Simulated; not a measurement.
# Effective band structure of Be10PdCo (Co on 50 % of the Pd sites, one arrangement), part 4 of 5

Aim: the bands of Be10PdCo (Co on 50 % of the Pd sites, one arrangement) unfolded onto the small cell's zone, to see what the second element does to them. Spin–orbit coupling is left out of the bands unless a step names it.

DFT, PBEsol, plane-wave PAW, default files, scalar-relativistic.

So far. Step 3 (Unfolding onto the small cell): The largest force component on a free atom is 0.011 eV/Å, so the atoms are at rest for these settings too. The starting moments died away, so the state found is non-magnetic. At the Fermi level the DOS is 4.94 states/eV a cell.

The structure was built from a prototype and need not be the compound's stable phase.

## (4) Before relaxation

The unrelaxed cell shows how much of the result comes from relaxation.

input.yaml reads:

```yaml
crystal:
  lattice:
    - [5.8458443897, 0.0, 0.0]
    - [0.0, 5.8458443897, 0.0]
    - [0.0, 0.0, 5.8458443897]
  atoms:
    - { symbol: Co, position: [0.0, 0.0, 0.0], spin: 2.0 }
    - { symbol: Co, position: [0.5, 0.5, 0.0], spin: 2.0 }
    - { symbol: Pd, position: [0.5, 0.0, 0.5] }
    - { symbol: Pd, position: [0.0, 0.5, 0.5] }
    - { symbol: Be, position: [0.37538555, 0.37538555, 0.37538555] }
    - { symbol: Be, position: [0.87538555, 0.87538555, 0.37538555] }
    - { symbol: Be, position: [0.87538555, 0.37538555, 0.87538555] }
    - { symbol: Be, position: [0.37538555, 0.87538555, 0.87538555] }
    - { symbol: Be, position: [0.37538555, 0.62461445, 0.62461445] }
    - { symbol: Be, position: [0.87538555, 0.12461445, 0.62461445] }
    - { symbol: Be, position: [0.87538555, 0.62461445, 0.12461445] }
    - { symbol: Be, position: [0.37538555, 0.12461445, 0.12461445] }
    - { symbol: Be, position: [0.62461445, 0.62461445, 0.37538555] }
    - { symbol: Be, position: [0.12461445, 0.12461445, 0.37538555] }
    - { symbol: Be, position: [0.12461445, 0.62461445, 0.87538555] }
    - { symbol: Be, position: [0.62461445, 0.12461445, 0.87538555] }
    - { symbol: Be, position: [0.62461445, 0.37538555, 0.62461445] }
    - { symbol: Be, position: [0.12461445, 0.87538555, 0.62461445] }
    - { symbol: Be, position: [0.12461445, 0.37538555, 0.12461445] }
    - { symbol: Be, position: [0.62461445, 0.87538555, 0.12461445] }
    - { symbol: Be, position: [0.75, 0.75, 0.75] }
    - { symbol: Be, position: [0.25, 0.25, 0.75] }
    - { symbol: Be, position: [0.25, 0.75, 0.25] }
    - { symbol: Be, position: [0.75, 0.25, 0.25] }
magnetization:
  spin_polarized: true
kpoints:
  mp_grid: { grid: [6, 6, 6] }
scf:
  occupations: { method: fermi_dirac, width: 0.05 }
  n_extra_bands: 25
hamiltonian:
  xc: pbesol
  pseudopotentials: { kind: paw }
output:
  forces: true
  stress: true
  efg: { contact_densities: true }
  dos:
    projected:
      site_lists:
        Co1: [0, 1]
        Pd3: [2, 3]
        Be5: [4, 5, 8, 9, 12, 13, 16, 17]
        Be7: [6, 7, 10, 11, 14, 15, 18, 19]
        Be21: [20, 21, 22, 23]
    de: 0.05
    e_range: [-30, 12]
    method: { smearing: { sigma: 0.1, scheme: gaussian } }
  eigenstates:
    kpoints:
      - [0.0, 0.0, 0.0]
      - [0.0, 0.0, -0.1]
      - [0.0, 0.0, -0.2]
      - [0.0, 0.0, -0.3]
      - [0.0, 0.0, -0.4]
      - [0.0, 0.0, -0.5]
      # [... 33 more points ...]
      - [0.25, 0.0, 0.0]
      - [0.125, 0.0, 0.0]
    e_range: [-9.0, 4.0]
    unfold: { supercell_matrix: [[-1, 1, 1], [1, -1, 1], [1, 1, -1]] }
```

Command:

```bash
$ dft run input.yaml --threads 8 --pin off --max-ram 12288MiB --backend cpu --events-out ev --progress --plain --runs-dir out
```

Numbers of over 12 decimals in the logs are rounded to 6 here.

What it wrote:

```text
[...]
Crystal: 24 atoms, lattice volume = 199.775 Å³
Basis set: ecut = 420 eV, 3887 PW (Γ), exchange–correlation on 80×80×80 points (8 copies of the dense FFT grid, shifted against one another)
Bands: 80, of which v1, the nominal top of the filled ones, is band 55 counted from 1 (54 counted from 0)
Symmetry: 16 space group operations
[...]
k-points: 40 of 216 (time reversal used)
[...]
Starting moments: Σ|m| = 4 μB on 2 of 24 sites
[...]
SCF iter   1: F=—  HF=-25871.383390 eV  |F-HF|=—  |Δ(HF+E_count)|=         —  Δρ=2.14e-1 (↑1.88e-1 ↓2.14e-1)  dr2=6.01e2  dr2_m=1.16e1  M=0.262 μB ∫|m|=0.645 μB  β_m=0.30  ethr=3.10e-3  ⟨swp⟩=9.5  Hψ=38343  notcnv=0  defer=356
[...]
SCF iter  13: F=-25812.673576 eV  HF=-25812.673576 eV  |F-HF|=3.56e-9  |Δ(HF+E_count)|=   2.49e-9  Δρ=8.17e-7 (↑8.17e-7 ↓6.04e-7)  dr2=3.60e-9  dr2_m=2.23e-11  M=-0.000 μB ∫|m|=0.000 μB  ethr=2.27e-11  ⟨swp⟩=12.2  Hψ=36264  notcnv=0
SCF 1 converged in 13 iterations: F = -25812.673576 eV  dr2 = 3.60e-9
[...]
SCF converged after 13 iterations
Magnetization: -0.0000 μB (55.0000 up, 55.0000 down)
Absolute magnetization: 0.0000 μB (∫|ρ↑−ρ↓|, with the PAW one-centre terms)
[...]
Per-site moments (μB) at R_I (Å): [(-3.353667009811316e-6, 1.000000), (-3.353667009811316e-6, 1.000000), (1.3410950931750556e-7, 1.000000), (1.3410950931750556e-7, 1.000000), (4.0062045079874184e-8, 0.849933), (4.006204507987415e-8, 0.849933), (5.5623071263658864e-8, 0.849933), (5.562307126365866e-8, 0.849933), (4.0062045008401736e-8, 0.849933), (4.006204500840169e-8, 0.849933), (5.5623071239609e-8, 0.849933), (5.562 [...]
Free energy (F): -25812.673576 eV
[...]
Internal energy: -25812.630303 eV  (E = F + TS)
E sigma→0 (E₀):  -25812.651940 eV
Entropy (-TS):   -0.043273 eV (-1.803 meV/atom)
Fermi energy:    10.678605 eV
[...]
--- Forces (eV/Å), atoms counted from 1 ---
  atom   1  Co     0.00000000    -0.00000000     0.00000000
  atom   2  Co     0.00000000     0.00000000     0.00000000
  atom   3  Pd     0.00000000    -0.00000000     0.00000000
  atom   4  Pd     0.00000000     0.00000000     0.00000000
  atom   5  Be     0.20173805     0.20173805    -0.50464473
  atom   6  Be     0.20173805     0.20173805    -0.50464473
  atom   7  Be    -0.35228724    -0.35228724     0.35369608
  atom   8  Be    -0.35228724    -0.35228724     0.35369608
  atom   9  Be     0.20173805    -0.20173805     0.50464473
  atom  10  Be     0.20173805    -0.20173805     0.50464473
  atom  11  Be    -0.35228724     0.35228724    -0.35369608
  atom  12  Be    -0.35228724     0.35228724    -0.35369608
  atom  13  Be    -0.20173805    -0.20173805    -0.50464473
  atom  14  Be    -0.20173805    -0.20173805    -0.50464473
  atom  15  Be     0.35228724     0.35228724     0.35369608
  atom  16  Be     0.35228724     0.35228724     0.35369608
  atom  17  Be    -0.20173805     0.20173805     0.50464473
  atom  18  Be    -0.20173805     0.20173805     0.50464473
  atom  19  Be     0.35228724    -0.35228724    -0.35369608
  atom  20  Be     0.35228724    -0.35228724    -0.35369608
  atom  21  Be    -0.00000000    -0.00000000     0.42650797
  atom  22  Be    -0.00000000    -0.00000000     0.42650797
  atom  23  Be    -0.00000000     0.00000000    -0.42650797
  atom  24  Be    -0.00000000    -0.00000000    -0.42650797
  max |Σ_I F_I| component: 1.67e-16 eV/Å
--- Stress (GPa, compression-positive) ---
        0.559455       0.000000      -0.000000
        0.000000       0.559455       0.000000
       -0.000000       0.000000       0.472386
  P = ⅓ Tr σ = 0.5304 GPa (5.304 kbar)
[...]
atom   1  Co V_zz =    +0.581015   η = 0.0000   by run symmetry: allowed
[...]
atom   2  Co V_zz =    +0.581015   η = 0.0000   by run symmetry: allowed
[...]
atom   3  Pd V_zz =    +0.348823   η = 0.0000   by run symmetry: allowed
[...]
atom   4  Pd V_zz =    +0.348823   η = 0.0000   by run symmetry: allowed
[...]
atom   5  Be V_zz =    -0.313151   η = 0.4510   by run symmetry: allowed
[...]
atom   6  Be V_zz =    -0.313151   η = 0.4510   by run symmetry: allowed
[...]
atom   7  Be V_zz =    -0.287630   η = 0.5292   by run symmetry: allowed
[...]
atom   8  Be V_zz =    -0.287630   η = 0.5292   by run symmetry: allowed
[...]
atom   9  Be V_zz =    -0.313151   η = 0.4510   by run symmetry: allowed
[...]
atom  10  Be V_zz =    -0.313151   η = 0.4510   by run symmetry: allowed
[...]
atom  11  Be V_zz =    -0.287630   η = 0.5292   by run symmetry: allowed
[...]
atom  12  Be V_zz =    -0.287630   η = 0.5292   by run symmetry: allowed
[...]
atom  13  Be V_zz =    -0.313151   η = 0.4510   by run symmetry: allowed
[...]
atom  14  Be V_zz =    -0.313151   η = 0.4510   by run symmetry: allowed
[...]
atom  15  Be V_zz =    -0.287630   η = 0.5292   by run symmetry: allowed
[...]
atom  16  Be V_zz =    -0.287630   η = 0.5292   by run symmetry: allowed
[...]
atom  17  Be V_zz =    -0.313151   η = 0.4510   by run symmetry: allowed
[...]
atom  18  Be V_zz =    -0.313151   η = 0.4510   by run symmetry: allowed
[...]
atom  19  Be V_zz =    -0.287630   η = 0.5292   by run symmetry: allowed
[...]
atom  20  Be V_zz =    -0.287630   η = 0.5292   by run symmetry: allowed
[...]
atom  21  Be V_zz =    -0.076018   η = 0.8726   by run symmetry: allowed
[...]
atom  22  Be V_zz =    -0.076018   η = 0.8726   by run symmetry: allowed
[...]
atom  23  Be V_zz =    -0.076018   η = 0.8726   by run symmetry: allowed
[...]
atom  24  Be V_zz =    -0.076018   η = 0.8726   by run symmetry: allowed
[...]
--- Band table (eV; the first three rows and the last of 80) ---
  k-point 0 ↑: bands = [... 51 lower, 10.1738, 10.4629, 11.1001, 11.2922, 11.2922, 11.4924, 11.4924, 11.5726, ... 21 higher]
  k-point 1 ↑: bands = [... 51 lower, 10.1580, 10.4923, 11.0263, 11.0263, 11.1035, 11.5231, 11.5231, 11.6075, ... 21 higher]
  k-point 2 ↑: bands = [... 51 lower, 10.5382, 10.5382, 10.6131, 10.7197, 10.8108, 11.5953, 11.5953, 11.6983, ... 21 higher]
  k-point 39 ↓: bands = [... 51 lower, 9.8096, 10.0050, 10.0050, 10.0391, 10.0391, 13.3378, 13.3378, 13.3798, ... 21 higher]
```

Wall time 1.7 min (8 threads of Arm Neoverse N1, shared host); peak memory 1.6 GiB; 13 min of CPU time.

Numbers from this step:

```yaml
free_energy: -25812.6736 eV
energy_at_zero_smearing: -25812.6519 eV
smearing_term_ts: 0.04327 eV
pressure: 0.5304 GPa
share_of_occupied_states_in_no_projected_shell: 0.1944 of the occupied states in the window
dos_at_the_fermi_level: 5.177 states/eV/cell
```

A(k,E), total, spin up over k along the path and E. Zero: Fermi level.

Ten even steps from '_' (0.01 eV⁻¹) to '@' (3.39 eV⁻¹), each cell a mean:
```
____::..__________..::____..--____________________::________
..__..----::......--::______::......________________--::....
@@==..__..::------________..--==**@@##::____________..------
++@@++____........______..::__--##++++##++__________====....
__..####::....::::------::..--++....::::==**....::--..::--::
......==------::::::==**%%++++....__..--==**@@%%##**++--..::
::::--++##==------====++++====--::::::----==++****==::--==--
------==++**##**####==::..::::::------::::::::--====----##**
____::--==......--::--======--....__..::::==++++----==++--::
::----..::==----..::::::--::::::::::..::++====--------::----
**==--==**%%@@##**--====--==**==++****++==--::::--::::..::##
--====--::--====----::--****======------::........--::::--++
======++==--====::..--==::..::----==--::--======--::--::====
##**++==--------**++==::....::++**##****++====--====::--==--
::::::--::........--....::==++==::::--==----======--::::--..
__....::==--::....__....--++::..______....______..--==++....
........::====----====****::............::..______::++++----
____________::==++++**==__________________--______::##**====
____________..--======--__________________..::..==##::::==--
____________--....____::..__________________--##**..______..
__________::____________::__________________--::____________
________..::____________....______________::..______________
```
Columns: k along the path (Å⁻¹) from 0 to 4.82 (not evenly spaced); rows upwards: E (eV) from -8.7 to 1.88.

Peaks of A(k,E) at the labelled points: for each region the eleven nearest the zero at most, each over 6 % of that point's highest, and the highest may be left out; weight and spread sum the levels within three half widths or 0.3 eV, so near peaks share levels. Peaks of the spectral function, the first 40 of 64 rows:

```tsv
point	weight on	E (eV)	A (1/eV)	weight near the peak	rms spread of levels (eV)
Γ	total	-5.88	1.924	0.562	-
Γ	total	-4.78	9.802	2.996	0
Γ	total	-4.34	4.765	2.059	0.117
Γ	total	-4.12	3.776	2.059	0.117
Γ	total	-3.42	5.433	3.356	0.124
Γ	total	-3.18	7.179	3.356	0.124
Γ	total	-2.76	2.828	0.715	0
Γ	total	-1.68	4.378	1.281	0
Γ	total	-1.34	3.109	0.84	0
Γ	total	-0.5	1.554	0.406	0
Γ	total	0.62	13.08	5.838	0.134
X	total	-4.78	3.55	1.004	0
X	total	-4.34	3.532	1.941	0.117
X	total	-4.12	4.385	1.941	0.117
X	total	-3.36	14.2	4.644	0.031
X	total	-2.76	4.637	1.285	0
X	total	-1.7	9.01	2.719	0
X	total	-1.34	4.503	1.16	0
X	total	-0.5	5.259	1.594	0
X	total	0.42	2.298	0.838	0.089
X	total	0.62	1.786	2.162	0.208
X	total	0.9	4.429	1.587	0.104
U	total	-3.56	2.99	0.789	0
U	total	-2.88	5.983	2.069	0.044
U	total	-2	4.568	2.507	0.147
U	total	-1.72	5.622	3.659	0.2
U	total	-1.52	5.23	2.475	0.102
U	total	-1.22	5.209	2.533	0.15
U	total	-0.74	3.392	0.875	0
U	total	-0.34	3.96	1.595	0.101
U	total	-0.16	2.62	1.595	0.101
U	total	1.48	6.146	1.91	0
K	total	-4.44	4.523	2.093	0.113
K	total	-3.9	4.553	1.549	0.043
K	total	-3.16	6.391	2.004	0.021
K	total	-2.42	5.347	2.158	0.072
K	total	-1.72	4.111	1.14	0
K	total	-1.28	3.856	1.83	0.149
K	total	-0.96	4.386	1.648	0.067
K	total	-0.88	4.264	1.648	0.067
```

The DOS has structure finer than the step of the table below, so its rows give means over 1 eV, whole bins alone (the curve runs from -11.8 to 7.08 eV). Peaks (eV: height): total -4.8: 12.2, -3.9: 14.3, -1.7: 13.2, -0.8: 19.9; Be 2s -7.7: 4.16, -6.5: 5.37, -6.1: 5.07, -3.2: 4.36; Pd 4d -4.8: 8.03, -3.9: 8.93; Co 3d -0.9: 12.6; Be 2p* 4.5: 6.20, 5.1: 5.71, 6.0: 5.11, 6.4: 5.67.

* holds the states left over by the projection beside any projected weight of its own, shared among the starred shells. DOS against E, zero at the Fermi level; means over each step; 7 of 9 lines; values in states/eV/cell:

```tsv
E (eV)	total	Be 2s	Pd 4d	Co 3d	Be 2p*	Co 4s	Pd 5p*
-11	0	0	0	0	0	0	0
-10	0.662	0.591	7.4e-4	1.1e-4	0.00899	0.0469	0.00152
-9	2.02	1.78	0.0176	0.00282	0.0394	0.140	0.00854
-8	3.33	2.75	0.145	0.0176	0.0875	0.277	0.0185
-7	4.52	3.45	0.592	0.0508	0.157	0.211	0.0269
-6	7.56	4.21	2.60	0.149	0.384	0.122	0.0496
-5	10.2	2.59	5.98	0.242	0.781	0.389	0.0828
-4	9.69	2.23	5.23	0.450	1.09	0.480	0.112
-3	10.1	3.38	2.51	1.28	2.20	0.294	0.223
-2	9.81	1.65	1.24	3.40	2.67	0.300	0.269
-1	15.3	1.50	0.552	8.82	3.59	0.175	0.360
0	6.13	0.633	0.157	2.48	2.32	0.0669	0.233
1	3.04	0.568	0.167	0.853	1.19	0.0254	0.119
2	4.14	0.560	0.170	0.701	2.24	0.0297	0.224
3	3.17	0.773	0.112	0.356	1.59	0.0210	0.159
4	6.52	1.60	0.120	0.373	3.57	0.152	0.357
5	6.51	1.38	0.101	0.241	3.92	0.0860	0.392
6	7.50	2.26	0.0992	0.211	3.92	0.221	0.393
```

This run's widths, added to any smearing of the DOS itself: Gaussian 0.2 eV, Lorentzian 0.05 eV plus 0.03 an eV of depth. The intensity by binding energy, zero at the Fermi level; values in % of the maximum within 13 eV:

```tsv
binding energy (eV)	21.2 eV	40.8 eV	1486.7 eV	8047.8 eV
-1	0.659	0.683	0.591	0.453
0	12.6	12.6	9.83	5.71
1	54.2	68.4	54.0	25.0
2	39.1	39.5	34.5	28.5
3	53.8	47.9	43.8	42.2
4	92.7	92.2	91.5	90.4
5	91.2	90.3	89.5	87.4
6	53.5	46.7	43.2	42.0
7	22.2	15.3	12.6	15.5
8	11.3	6.26	4.58	8.48
9	7.02	3.32	2.03	4.60
10	2.49	1.23	0.790	1.70
11	0.516	0.359	0.298	0.391
```

Maxima picked by a test of local sharpness, so broad peaks and shoulders can be missing; peaks within 0.45 eV of a curve's cut are left out. Valence peaks, by row:

```tsv
photon energy (eV)	binding energy (eV)	height (% of the maximum within 13 eV)	main shell	its share (%)
21.2	4.8	100	Pd 4d	89.02
21.2	3.9	98.55	Pd 4d	86.34
21.2	2.7	51.28	Pd 4d	59.08
21.2	1.65	45.04	Co 3d	40.04
21.2	0.8	61.68	Co 3d	61.37
40.8	4.8	100	Pd 4d	94.88
40.8	3.9	98.07	Pd 4d	92.48
40.8	2.65	46.71	Pd 4d	68.28
40.8	2.1	40.08	Pd 4d	51.39
40.8	1.65	49.79	Co 3d	61.57
40.8	0.85	77.49	Co 3d	84.1
1487	4.8	100	Pd 4d	96.22
1487	3.9	96.95	Pd 4d	94.86
1487	2.7	42.47	Pd 4d	77.09
1487	1.65	41.82	Co 3d	57.09
1487	0.85	60.87	Co 3d	83.36
8048	4.75	100	Pd 4d	87.66
8048	3.9	94.06	Pd 4d	89.85
8048	2.7	40.35	Pd 4d	74.57
8048	1.7	29.13	Pd 4d	52.29
8048	0.8	27.18	Co 3d	52.78
```

Spectra as before, but with a recipe of its own (widths, and in some runs the light), which changes peak heights and what is resolved: Gaussian 0.2 eV, Lorentzian 0.05 eV plus 0.03 times the binding energy, unpolarised light, analyser at 54.7°, Fermi edge at 300 K; some photon energies differ too.

Levels are drawn here with a half width of 0.1 eV, so heights of A(k,E) don't compare between steps with other widths.

Side by side:

```tsv
quantity	this run	base run	difference
DOS at the Fermi level (states/eV/cell)	5.1767	4.944	0.233
```

No moment survives the cycle: this start ends non-magnetic.

(Part 4 of 5 ends here.)

[Logs are printed without paths, hosts, clocks, repeated set-up lines and the standing remarks that a program may print on its own settings, such as how far it seeks lower states.]

[Hosts, paths, dates, database ids (printed as entryN), source tags and the programs' standing remarks are cut or masked in the printed files.]

[Maps of the electrostatic potential energy from the program leave out the sawtooth potential of an applied field or a dipole correction, so their vacuum need not be flat; work functions include it.]
